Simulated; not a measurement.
## C_i (4-fold void) (0) in a 54-atom cell of SiC (F-43m)

Wanted: the geometry of C_i (4-fold void) at charge 0 in SiC (F-43m), and the states that it brings. We take a cell of 54 host atoms with 1 C put in.

Main program and level: unnamed code; plane-wave PAW DFT, r2SCAN; relaxation and single points of a defect supercell.

### 1. The starting structure

The cell holds 55 atoms: 27 Si and 28 C. Its edges and angles: a = 9.242 Å, b = 9.242 Å, c = 9.242 Å, α = 60.0°, β = 60.0°, γ = 60.0°. It derives from SiC (space group F-43m). Nearest the centre at fractional (0.250, 0.917, 0.250): C55 at 0.00 Å, Si21 at 1.89 Å, Si3 at 1.89 Å, Si19 at 1.89 Å, Si33 at 1.89 Å, C4 at 2.18 Å, C20 at 2.18 Å, C2 at 2.18 Å.

Screening for the image-charge correction: ε∞ = 7.06, ε0 = 10.43, computed on the host (DFPT, PBEsol, on the r2SCAN cell), and a cell off the functional's own equilibrium shifts the ionic part.

The cell's shortest repeat is 9.2 Å.

### 2. Relaxing the atoms, r2SCAN

Random displacements of about 0.05 Å break the site symmetry at the start, so that the relaxation can reach a distorted minimum if there is one. Forces are taken on a 2×2×2 shifted mesh.

Contents of q0.relax/input.yaml:

```yaml
crystal:
  lattice:
    - [0.0, 6.53488873, 6.53488873]
    - [6.53488873, 0.0, 6.53488873]
    - [6.53488873, 6.53488873, 0.0]
  atoms:
    - { symbol: Si, position: [0.0, 0.0, 0.0] }
    - { symbol: C, position: [0.08333333, 0.08333333, 0.08333333] }
    - { symbol: Si, position: [0.0, 0.0, 0.33333333] }
    - { symbol: C, position: [0.08333333, 0.08333333, 0.41666667] }
    - { symbol: Si, position: [0.0, 0.0, 0.66666667] }
    - { symbol: C, position: [0.08333333, 0.08333333, 0.75] }
    - { symbol: Si, position: [0.0, 0.33333333, 0.0] }
    - { symbol: C, position: [0.08333333, 0.41666667, 0.08333333] }
    - { symbol: Si, position: [0.0, 0.33333333, 0.33333333] }
    - { symbol: C, position: [0.08333333, 0.41666667, 0.41666667] }
    - { symbol: Si, position: [0.0, 0.33333333, 0.66666667] }
    - { symbol: C, position: [0.08333333, 0.41666667, 0.75] }
    - { symbol: Si, position: [0.0, 0.66666667, 0.0] }
    - { symbol: C, position: [0.08333333, 0.75, 0.08333333] }
    - { symbol: Si, position: [0.0, 0.66666667, 0.33333333] }
    - { symbol: C, position: [0.08333333, 0.75, 0.41666667] }
    - { symbol: Si, position: [0.0, 0.66666667, 0.66666667] }
    - { symbol: C, position: [0.08333333, 0.75, 0.75] }
    - { symbol: Si, position: [0.33333333, 0.0, 0.0] }
    - { symbol: C, position: [0.41666667, 0.08333333, 0.08333333] }
    - { symbol: Si, position: [0.33333333, 0.0, 0.33333333] }
    - { symbol: C, position: [0.41666667, 0.08333333, 0.41666667] }
    - { symbol: Si, position: [0.33333333, 0.0, 0.66666667] }
    - { symbol: C, position: [0.41666667, 0.08333333, 0.75] }
    - { symbol: Si, position: [0.33333333, 0.33333333, 0.0] }
    - { symbol: C, position: [0.41666667, 0.41666667, 0.08333333] }
    - { symbol: Si, position: [0.33333333, 0.33333333, 0.33333333] }
    - { symbol: C, position: [0.41666667, 0.41666667, 0.41666667] }
    - { symbol: Si, position: [0.33333333, 0.33333333, 0.66666667] }
    - { symbol: C, position: [0.41666667, 0.41666667, 0.75] }
    - { symbol: Si, position: [0.33333333, 0.66666667, 0.0] }
    - { symbol: C, position: [0.41666667, 0.75, 0.08333333] }
    - { symbol: Si, position: [0.33333333, 0.66666667, 0.33333333] }
    - { symbol: C, position: [0.41666667, 0.75, 0.41666667] }
    - { symbol: Si, position: [0.33333333, 0.66666667, 0.66666667] }
    - { symbol: C, position: [0.41666667, 0.75, 0.75] }
    - { symbol: Si, position: [0.66666667, 0.0, 0.0] }
    - { symbol: C, position: [0.75, 0.08333333, 0.08333333] }
    - { symbol: Si, position: [0.66666667, 0.0, 0.33333333] }
    - { symbol: C, position: [0.75, 0.08333333, 0.41666667] }
    - { symbol: Si, position: [0.66666667, 0.0, 0.66666667] }
    - { symbol: C, position: [0.75, 0.08333333, 0.75] }
    - { symbol: Si, position: [0.66666667, 0.33333333, 0.0] }
    - { symbol: C, position: [0.75, 0.41666667, 0.08333333] }
    - { symbol: Si, position: [0.66666667, 0.33333333, 0.33333333] }
    - { symbol: C, position: [0.75, 0.41666667, 0.41666667] }
    - { symbol: Si, position: [0.66666667, 0.33333333, 0.66666667] }
    - { symbol: C, position: [0.75, 0.41666667, 0.75] }
    - { symbol: Si, position: [0.66666667, 0.66666667, 0.0] }
    - { symbol: C, position: [0.75, 0.75, 0.08333333] }
    - { symbol: Si, position: [0.66666667, 0.66666667, 0.33333333] }
    - { symbol: C, position: [0.75, 0.75, 0.41666667] }
    - { symbol: Si, position: [0.66666667, 0.66666667, 0.66666667] }
    - { symbol: C, position: [0.75, 0.75, 0.75] }
    - { symbol: C, position: [0.25, 0.916667, 0.25] }
  host:
    repeats: [3, 3, 3]
    atoms:
      - { symbol: Si, position: [0.0, 0.0, 0.0] }
      - { symbol: C, position: [0.25, 0.25, 0.25] }
basis:
  ecutwfc: 500
  xc_grid: 2
hamiltonian:
  xc: r2scan
  pseudopotentials: { kind: paw, paw: { folder: soft_1 } }
kpoints:
  mp_grid: { grid: [2, 2, 2], shift: [0.5, 0.5, 0.5] }
scf:
  occupations: { method: fixed }
  max_iter: 100
output:
  forces: true
  charged_corrections:
    epsilon: 7.06
    static_epsilon: 10.43
    defect_position: [0.25, 0.916667, 0.25]
relax:
  f_tol: 0.02
  max_steps: 80
  random_displacement: { amplitude: 0.05, seed: 3597 }
checkpoint:
  write: "../q0.relax.run"
  compress: false
  write_wavefunctions: true
  write_every: 100000
```

Started as:

```
$ dft run input.yaml --threads 4 --pin off --max-ram 7536MiB --backend cpu --events-out ev --progress --plain --runs-dir out
```

Numbers of over 12 decimals in the logs are rounded to 6 here.

The program printed:

```text
[... repeated set-up lines and file paths are left out, and long positions are rounded to six places ...]
Engine: dft, aarch64-unknown-linux-gnu
Pseudopotentials: kind: paw
Pseudopotential: Si, paw, valence charge 4, recommended cutoff 500 eV (meta_gga), soft_1/Si.paw
Pseudopotential: C, paw, valence charge 4, recommended cutoff 500 eV (meta_gga), soft_1/C.paw
Functional definition: r2SCAN
  parameter k0 = 0.174
  parameter k1 = 0.065
  parameter a1 = 4.9479
  exchange = r2scan_x(k0 = k0, k1 = k1, a1 = a1)
  correlation = r2scan_c
Crystal: 55 atoms, lattice volume = 558.142 Å³
Basis set: ecut = 500 eV, 14163 PW (Γ), exchange–correlation on 144×144×144 points (8 copies of the dense FFT grid, shifted against one another)
Bands: 165, of which v1, the nominal top of the filled ones, is band 110 counted from 1 (109 counted from 0)
Symmetry: 1 space group operations
k-points: 4 of 8 (time reversal used)
Non-local potential: Si, projectors of the file, l = 0: 2, l = 1: 2, l = 2: 1
Non-local potential: C, projectors of the file, l = 0: 2, l = 1: 2, l = 2: 1
PAW form: soft (Blöchl's): semilocal exchange-correlation on the pseudo side does not see the compensation charge
PAW frozen core: Si, regenerated for the run's functional (the file was generated under x = pbe(κ = 0.804, μ = 0.219515), c = pbe(β = 0.066725))
PAW frozen core: C, regenerated for the run's functional (the file was generated under x = pbe(κ = 0.804, μ = 0.219515), c = pbe(β = 0.066725))
PAW one-centre angular grid: Si, 302 points (default); XC on 160 Gauss nodes
PAW one-centre angular grid: C, 302 points (default); XC on 219 of its mesh's 2255 points in the sphere
Initial density: superposition of atomic densities (chi_scale 0.1, normalization cell, long waves kept (reshape's long-wave potential 0.09 eV rms))
Initial wavefunctions: pseudopotential atomic-orbital guess
Functional: x = r2scan, c = r2scan; τ floored in thin density (d = 2e-4 eV/Å³)
SCF iter   1: F=—  HF=-24333.394790 eV  |F-HF|=—  |Δ(HF+E_count)|=         —  Δρ=1.32e-1  dr2=1.19e2  dr2_τ=1.38e1  ethr=3.10e-3  ⟨swp⟩=4.0  Hψ=2305  notcnv=0  defer=212
preconditioner: auto → Resta (q_TF=auto, 2.336 Å⁻¹)  ε∞=4.0  [insulator: Δε(μ)=0.049 eV  Ē_g=13.522 eV  n_scr=112 (ndim 8)  ℏωp=23.3 eV  f_vac=0.000  ε∞_Penn≈4.0]
SCF iter   2: F=—  HF=-24304.036721 eV  |F-HF|=—  |Δ(HF+E_count)|=    2.94e1  Δρ=4.93e-2  dr2=1.29e1  dr2_τ=1.33e0  ethr=3.10e-3  ⟨swp⟩=3.2  Hψ=1431  notcnv=0  defer=212
SCF iter   3: F=—  HF=-24304.688145 eV  |F-HF|=—  |Δ(HF+E_count)|=   6.51e-1  Δρ=1.90e-2  dr2=1.41e0  dr2_τ=5.80e-2  ethr=3.10e-3  ⟨swp⟩=2.0  Hψ=885  notcnv=0  defer=212
SCF iter   4: F=—  HF=-24305.040452 eV  |F-HF|=—  |Δ(HF+E_count)|=   3.52e-1  Δρ=1.05e-2  dr2=9.65e-1  dr2_τ=6.05e-2  ethr=6.41e-4  ⟨swp⟩=3.0  Hψ=834  notcnv=0  defer=212
SCF iter   5: F=—  HF=-24304.912975 eV  |F-HF|=—  |Δ(HF+E_count)|=   1.27e-1  Δρ=1.66e-3  dr2=1.37e-2  dr2_τ=1.21e-3  ethr=4.38e-4  ⟨swp⟩=3.0  Hψ=724  notcnv=0  defer=212
SCF iter   6: F=—  HF=-24304.914048 eV  |F-HF|=—  |Δ(HF+E_count)|=   1.07e-3  Δρ=7.40e-4  dr2=3.55e-3  dr2_τ=3.12e-4  ethr=6.22e-6  ⟨swp⟩=3.0  Hψ=918  notcnv=0  defer=212
SCF iter   7: F=—  HF=-24304.914064 eV  |F-HF|=—  |Δ(HF+E_count)|=   1.64e-5  Δρ=2.28e-4  dr2=3.33e-4  dr2_τ=2.35e-5  ethr=1.61e-6  ⟨swp⟩=2.0  Hψ=745  notcnv=0  defer=212
SCF iter   8: F=—  HF=-24304.914092 eV  |F-HF|=—  |Δ(HF+E_count)|=   2.77e-5  Δρ=5.64e-5  dr2=1.38e-5  dr2_τ=8.76e-7  ethr=1.52e-7  ⟨swp⟩=2.2  Hψ=823  notcnv=0  defer=212
SCF iter   9: F=-24304.914096 eV  HF=-24304.914097 eV  |F-HF|=1.10e-6  |Δ(HF+E_count)|=   4.73e-6  Δρ=1.66e-5  dr2=2.02e-6  dr2_τ=1.50e-7  ethr=4.55e-9  ⟨swp⟩=4.2  Hψ=1959  notcnv=0
SCF 1 converged in 9 iterations: F = -24304.914096 eV  dr2 = 2.02e-6
  greatest PAW one-centre occupation: 0.780 electrons in one spin orbital (limit 2), on the C atom at site 54 (counted from 0), in its partial waves of l = 0
relax step   1: F+E_penalty+E_count = -24304.91409581 eV  Δ(F+E_penalty+E_count) = +0.000e0 eV  max|allowed force component| = 2.875e0 eV/Å  Δτ_max = 0.0000 Å  (9 SCF iters, dr2 threshold 1.00e-5 eV, accepted)
[... the SCF cycles and remarks between the steps are left out from here to the last step ...]
relax step   2: F+E_penalty+E_count = -24306.66748678 eV  Δ(F+E_penalty+E_count) = -1.753e0 eV  max|allowed force component| = 2.184e0 eV/Å  Δτ_max = 0.0890 Å  (6 SCF iters, dr2 threshold 1.00e-4 eV, accepted)
relax step   3: F+E_penalty+E_count = -24307.09130428 eV  Δ(F+E_penalty+E_count) = -4.238e-1 eV  max|allowed force component| = 1.507e0 eV/Å  Δτ_max = 0.2000 Å  (7 SCF iters, dr2 threshold 1.00e-4 eV, accepted)
relax step   4: F+E_penalty+E_count = -24307.78145065 eV  Δ(F+E_penalty+E_count) = -6.901e-1 eV  max|allowed force component| = 1.150e0 eV/Å  Δτ_max = 0.1043 Å  (6 SCF iters, dr2 threshold 1.00e-4 eV, accepted)
relax step   5: F+E_penalty+E_count = -24307.82647053 eV  Δ(F+E_penalty+E_count) = -4.502e-2 eV  max|allowed force component| = 1.074e0 eV/Å  Δτ_max = 0.2000 Å  (6 SCF iters, dr2 threshold 1.00e-4 eV, accepted)
relax step   6: F+E_penalty+E_count = -24308.16325367 eV  Δ(F+E_penalty+E_count) = -3.368e-1 eV  max|allowed force component| = 6.531e-1 eV/Å  Δτ_max = 0.0950 Å  (5 SCF iters, dr2 threshold 1.00e-4 eV, accepted)
relax step   7: F+E_penalty+E_count = -24308.19051645 eV  Δ(F+E_penalty+E_count) = -2.726e-2 eV  max|allowed force component| = 9.224e-1 eV/Å  Δτ_max = 0.0249 Å  (4 SCF iters, dr2 threshold 1.00e-4 eV, accepted)
relax step   8: F+E_penalty+E_count = -24308.23513144 eV  Δ(F+E_penalty+E_count) = -4.461e-2 eV  max|allowed force component| = 1.266e0 eV/Å  Δτ_max = 0.0350 Å  (4 SCF iters, dr2 threshold 1.00e-4 eV, accepted)
relax step   9: F+E_penalty+E_count = -24308.58185673 eV  Δ(F+E_penalty+E_count) = -3.467e-1 eV  max|allowed force component| = 1.991e0 eV/Å  Δτ_max = 0.1620 Å  (5 SCF iters, dr2 threshold 1.00e-4 eV, accepted)
relax step  10: F+E_penalty+E_count = -24308.75820024 eV  Δ(F+E_penalty+E_count) = -1.763e-1 eV  max|allowed force component| = 1.887e0 eV/Å  Δτ_max = 0.0853 Å  (5 SCF iters, dr2 threshold 1.00e-4 eV, accepted)
relax step  11: F+E_penalty+E_count = -24309.02538604 eV  Δ(F+E_penalty+E_count) = -2.672e-1 eV  max|allowed force component| = 7.243e-1 eV/Å  Δτ_max = 0.1990 Å  (5 SCF iters, dr2 threshold 1.00e-4 eV, accepted)
relax step  12: F+E_penalty+E_count = -24309.28062275 eV  Δ(F+E_penalty+E_count) = -2.552e-1 eV  max|allowed force component| = 7.020e-1 eV/Å  Δτ_max = 0.2000 Å  (6 SCF iters, dr2 threshold 7.74e-5 eV, accepted)
[...]
relax step  16: F+E_penalty+E_count = -24309.82832307 eV  Δ(F+E_penalty+E_count) = -1.749e-1 eV  max|allowed force component| = 4.353e-1 eV/Å  Δτ_max = 0.0932 Å  (7 SCF iters, accepted)
relax step  17: F+E_penalty+E_count = -24309.80934717 eV  Δ(F+E_penalty+E_count) = +1.898e-2 eV  max|allowed force component| = 6.698e-1 eV/Å  Δτ_max = 0.1000 Å  (5 SCF iters, dr2 threshold 2.62e-5 eV, rejected (line search))
relax step  18: F+E_penalty+E_count = -24309.86230265 eV  Δ(F+E_penalty+E_count) = -3.398e-2 eV  max|allowed force component| = 3.093e-1 eV/Å  Δτ_max = 0.0478 Å  (7 SCF iters, accepted)
relax step  19: F+E_penalty+E_count = -24309.86921829 eV  Δ(F+E_penalty+E_count) = -6.916e-3 eV  max|allowed force component| = 2.030e-1 eV/Å  Δτ_max = 0.0258 Å  (5 SCF iters, dr2 threshold 1.32e-5 eV, accepted)
relax step  20: F+E_penalty+E_count = -24309.88337493 eV  Δ(F+E_penalty+E_count) = -1.416e-2 eV  max|allowed force component| = 2.189e-1 eV/Å  Δτ_max = 0.0619 Å  (5 SCF iters, dr2 threshold 1.78e-5 eV, accepted)
relax step  21: F+E_penalty+E_count = -24309.93037458 eV  Δ(F+E_penalty+E_count) = -4.700e-2 eV  max|allowed force component| = 8.097e-1 eV/Å  Δτ_max = 0.1096 Å  (5 SCF iters, dr2 threshold 2.07e-5 eV, accepted)
relax step  22: F+E_penalty+E_count = -24310.15794272 eV  Δ(F+E_penalty+E_count) = -2.276e-1 eV  max|allowed force component| = 1.250e0 eV/Å  Δτ_max = 0.1688 Å  (6 SCF iters, dr2 threshold 1.00e-4 eV, accepted)
relax step  23: F+E_penalty+E_count = -24310.34956154 eV  Δ(F+E_penalty+E_count) = -1.916e-1 eV  max|allowed force component| = 1.192e0 eV/Å  Δτ_max = 0.1950 Å  (6 SCF iters, dr2 threshold 1.00e-4 eV, accepted)
relax step  24: F+E_penalty+E_count = -24310.45209311 eV  Δ(F+E_penalty+E_count) = -1.025e-1 eV  max|allowed force component| = 1.156e0 eV/Å  Δτ_max = 0.1333 Å  (6 SCF iters, dr2 threshold 1.00e-4 eV, accepted)
relax step  25: F+E_penalty+E_count = -24310.33256313 eV  Δ(F+E_penalty+E_count) = +1.195e-1 eV  max|allowed force component| = 1.409e0 eV/Å  Δτ_max = 0.2000 Å  (5 SCF iters, dr2 threshold 1.00e-4 eV, rejected (line search))
relax step  26: F+E_penalty+E_count = -24310.29925972 eV  Δ(F+E_penalty+E_count) = +1.528e-1 eV  max|allowed force component| = 2.140e0 eV/Å  Δτ_max = 0.0933 Å  (8 SCF iters, rejected (line search))
relax step  27: F+E_penalty+E_count = -24310.51571170 eV  Δ(F+E_penalty+E_count) = -6.362e-2 eV  max|allowed force component| = 1.806e-1 eV/Å  Δτ_max = 0.0467 Å  (7 SCF iters, accepted)
relax step  28: F+E_penalty+E_count = -24310.51847755 eV  Δ(F+E_penalty+E_count) = -2.766e-3 eV  max|allowed force component| = 8.223e-2 eV/Å  Δτ_max = 0.0094 Å  (4 SCF iters, dr2 threshold 2.04e-6 eV, accepted)
relax step  29: F+E_penalty+E_count = -24310.51880743 eV  Δ(F+E_penalty+E_count) = -3.299e-4 eV  max|allowed force component| = 4.412e-2 eV/Å  Δτ_max = 0.0078 Å  (5 SCF iters, dr2 threshold 4.23e-7 eV, accepted)
relax step  30: F+E_penalty+E_count = -24310.51897862 eV  Δ(F+E_penalty+E_count) = -1.712e-4 eV  max|allowed force component| = 1.105e-2 eV/Å  Δτ_max = 0.0031 Å  (4 SCF iters, dr2 threshold 4.04e-7 eV, accepted)
iter 1 solved again at ethr=4.86e-11 eV; its pass at ethr=3.10e-3 eV (dr2=1.07e-7 eV) is discarded
SCF iter   1: F=—  HF=-24310.518979 eV  |F-HF|=—  |Δ(HF+E_count)|=         —  Δρ=4.75e-6  dr2=1.07e-7  dr2_τ=7.09e-9  ethr=4.86e-11  ⟨swp⟩=1.0  Hψ=1552  notcnv=0  defer=195
SCF iter   2: F=-24310.518979 eV  HF=-24310.518979 eV  |F-HF|=9.92e-9  |Δ(HF+E_count)|=   1.56e-8  Δρ=2.81e-6  dr2=3.38e-8  dr2_τ=9.78e-10  ethr=4.55e-11  ⟨swp⟩=3.0  Hψ=1917  notcnv=0
SCF 31 converged in 2 iterations: F = -24310.518979 eV  dr2 = 3.38e-8
relax step  31: F+E_penalty+E_count = -24310.51897864 eV  Δ(F+E_penalty+E_count) = -2.316e-8 eV  max|allowed force component| = 1.083e-2 eV/Å  Δτ_max = 0.0000 Å  (2 SCF iters, accepted)
NSCF: frozen V_eff on 4 k-points
the band table was solved once a step of the walk had ended and its energy, with any forces and stress, was formed, with the checks that follow a solve (3768 applications of the Hamiltonian). They found nothing against the state; [...]
iter 1 solved again at ethr=1.54e-11 eV; its pass at ethr=3.10e-3 eV (dr2=3.38e-8 eV) is discarded
SCF iter   1: F=—  HF=-24310.518979 eV  |F-HF|=—  |Δ(HF+E_count)|=         —  Δρ=2.81e-6  dr2=3.38e-8  dr2_τ=9.77e-10  ethr=1.54e-11  ⟨swp⟩=1.0  Hψ=1836  notcnv=0
SCF iter   2: F=-24310.518979 eV  HF=-24310.518979 eV  |F-HF|=4.47e-9  |Δ(HF+E_count)|=   8.44e-9  Δρ=1.75e-6  dr2=1.37e-8  dr2_τ=2.17e-10  ethr=1.54e-11  ⟨swp⟩=3.0  Hψ=1448  notcnv=0
SCF 32 converged in 2 iterations: F = -24310.518979 eV  dr2 = 1.37e-8
NSCF: frozen V_eff on 4 k-points
the band table was solved once a step of the walk had ended and its energy, with any forces and stress, was formed, with the checks that follow a solve (2471 applications of the Hamiltonian). They found nothing against the state; [...]
SCF converged after 2 iterations
Free energy (F): -24310.518979 eV
Harris-Foulkes:  -24310.518979 eV  (|F-HF|=4.47e-9)
Internal energy: -24310.518979 eV  (E = F + TS)
E sigma→0 (E₀):  -24310.518979 eV
Fermi energy:    10.979142 eV
--- Per-component energies (eV) ---
  E_band       = 720.126232
  E_kinetic    = 3722.678978
  E_local      = -2688.376520  (includes V_loc(G=0)·N_el)
  E_nonlocal   = 1216.830007
  E_hartree    = 916.929745
  E_xc         = -2791.813729
  E_vxc        = -3254.042603  (∫ρ·V_xc dr)
  E_paw        = -16841.095249  (= ΣΔE_a)
  E_vpaw       = -262.788003  (= ΣTr[D̂ρ^β])
  E_aug_tail   = 0.000397  (compensation charges beyond the density's cutoff)
  E_vtau       = 151.964550  (kinetic-family band-sum trace: ∫τ·v_τ [+ j·A + Jᵃ·Aᵃ] dr)
  E_ewald      = -7842.915246
  E_core_change = -2.757362  (= ΣΔE_core)
  E_smearing   = -0.000000  (= −TS)
  E_closure    = 0.000000  (closes the sum)
  Σ components = -24310.518979   (vs F -24310.518979, Δ=0.00e0)
--- Forces (eV/Å), atoms counted from 1 ---
  atom   1  Si    -0.00215959     0.00053464    -0.00273409
  atom   2  C     -0.00015949     0.01072626     0.00357140
  atom   3  Si     0.00303535     0.00307187    -0.00276795
  atom   4  C     -0.00214104    -0.00133375     0.00245062
  [... 11 atoms left out ...]
  atom  16  C     -0.00165063    -0.00060503     0.00223712
  [... 2 atoms left out ...]
  atom  19  Si     0.00508742    -0.00084600    -0.00361557
  atom  20  C     -0.00075069    -0.00212499    -0.00369490
  atom  21  Si    -0.00169020    -0.00418079     0.00005882
  [... 11 atoms left out ...]
  atom  33  Si     0.00032889    -0.00484033     0.00190351
  atom  34  C      0.00092636    -0.00096322    -0.00186667
  [... 20 atoms left out ...]
  atom  55  C     -0.01036324    -0.00552105     0.00596761
  max |Σ_I F_I| component: 4.56e-3 eV/Å
--- Band table (eV) ---
  k-point 0: bands = ["-7.3171", "-6.2625", "-5.4380", "-4.9406", [... 157 left out ...] "18.3621", "18.3966", "18.5751", "18.6350"]
  k-point 1: bands = ["-7.2444", "-6.1685", "-5.7220", "-5.3896", [... 157 left out ...] "18.1606", "18.2432", "18.3205", "18.3833"]
  [... further k-points left out ...]
--- Relaxed structure (31 steps of the walk, 27 accepted, 0 SCFs on fresh bases) ---
  F+E_penalty+E_count = -24310.51897864 eV   max|allowed force component| = 1.083e-2 eV/Å
  atoms:
    - { symbol: Si, position: [-0.001523, 0.000964, -0.008105] }
    - { symbol: C, position: [0.103252, 0.104986, 0.022133] }
    - { symbol: Si, position: [-0.017852, -0.021287, 0.393987] }
    - { symbol: C, position: [0.082714, 0.083829, 0.432108] }
    [... 11 atoms left out ...]
    - { symbol: C, position: [0.082715, 0.735098, 0.432514] }
    [... 2 atoms left out ...]
    - { symbol: Si, position: [0.345888, -0.003896, -0.003884] }
    - { symbol: C, position: [0.422307, 0.085037, 0.081540] }
    - { symbol: Si, position: [0.333628, -0.000397, 0.332916] }
    [... 11 atoms left out ...]
    - { symbol: Si, position: [0.333551, 0.667919, 0.332987] }
    - { symbol: C, position: [0.416543, 0.750169, 0.417271] }
    [... 20 atoms left out ...]
    - { symbol: C, position: [0.127680, 1.011580, 0.182560] }
```

Run time: 11 min. Hardware: 4 threads of Arm Neoverse V1, shared host; peak memory 2.8 GiB; 45 min of CPU time.

Relaxation path (22 of 31):

| step | energy less that of the first step (eV) | largest force component (eV/Å) |
| --- | --- | --- |
| 1 | 0.0000 | 2.8747 |
| 2 | -1.7534 | 2.1843 |
| 4 | -2.8674 | 1.1505 |
| 5 | -2.9124 | 1.0742 |
| 7 | -3.2764 | 0.9224 |
| 8 | -3.3210 | 1.2656 |
| 10 | -3.8441 | 1.8865 |
| 11 | -4.1113 | 0.7244 |
| 12 | -4.3665 | 0.7020 |
| 14 | -4.7393 | 1.1699 |
| 15 | -4.5521 | 2.2724 |
| 17 | -4.8953 | 0.6698 |
| 18 | -4.9482 | 0.3093 |
| 20 | -4.9693 | 0.2189 |
| 21 | -5.0163 | 0.8097 |
| 22 | -5.2438 | 1.2503 |
| 24 | -5.5380 | 1.1556 |
| 25 | -5.4185 | 1.4094 |
| 27 | -5.6016 | 0.1806 |
| 28 | -5.6044 | 0.0822 |
| 30 | -5.6049 | 0.0110 |
| 31 | -5.6049 | 0.0108 |

Relaxation steps 15, 17, 25, 26 were tried and not accepted.

The atoms that moved most (Å, from the sites as typed, ahead of the random displacement, the mean shift of all atoms taken out):

| atom | dx | dy | dz | length |
| --- | --- | --- | --- | --- |
| C55 | 0.174 | -1.241 | -0.179 | 1.266 |
| C2 | -0.264 | -0.271 | 0.272 | 0.466 |
| Si3 | 0.252 | 0.279 | -0.256 | 0.454 |
| C16 | 0.001 | 0.099 | -0.101 | 0.141 |
| C4 | 0.099 | 0.096 | -0.001 | 0.138 |
| Si19 | -0.056 | 0.056 | 0.057 | 0.098 |
| Si7 | 0.006 | -0.066 | 0.054 | 0.086 |
| Si1 | -0.052 | -0.064 | -0.003 | 0.083 |

The largest force component ends at 0.0108 eV/Å, within the tolerance of 0.02 eV/Å. The energy fell by 5.60 eV, counted from the randomly displaced start.

Neighbours of C55 at the end:

| atom | distance (Å) |
| --- | --- |
| C2 | 1.362 |
| Si3 | 1.705 |
| Si19 | 1.881 |
| C16 | 2.497 |
| C4 | 2.498 |
| Si1 | 2.633 |
| Si7 | 2.641 |
| C32 | 2.719 |
| C20 | 2.724 |

Among the bonds that opened: C2–Si3 1.89 to 2.81 Å.

Among the atoms that came to bonding distance: C2–C55 1.36 Å (from 2.18).

(Part 1 of 2 ends here.)

[Logs are printed without paths, hosts, clocks, repeated set-up lines and the standing remarks that a program may print on its own settings, such as how far it seeks lower states.]

[Hosts, paths, dates, database ids (printed as entryN), source tags and the programs' standing remarks are cut or masked in the printed files.]

[A defect's name tells the site on which it was built; relaxed atoms can leave that site.]

[For some hosts the program warned that the k-mesh of the response run may be too coarse for force constants and the static dielectric constant; such warnings are not shown here.]
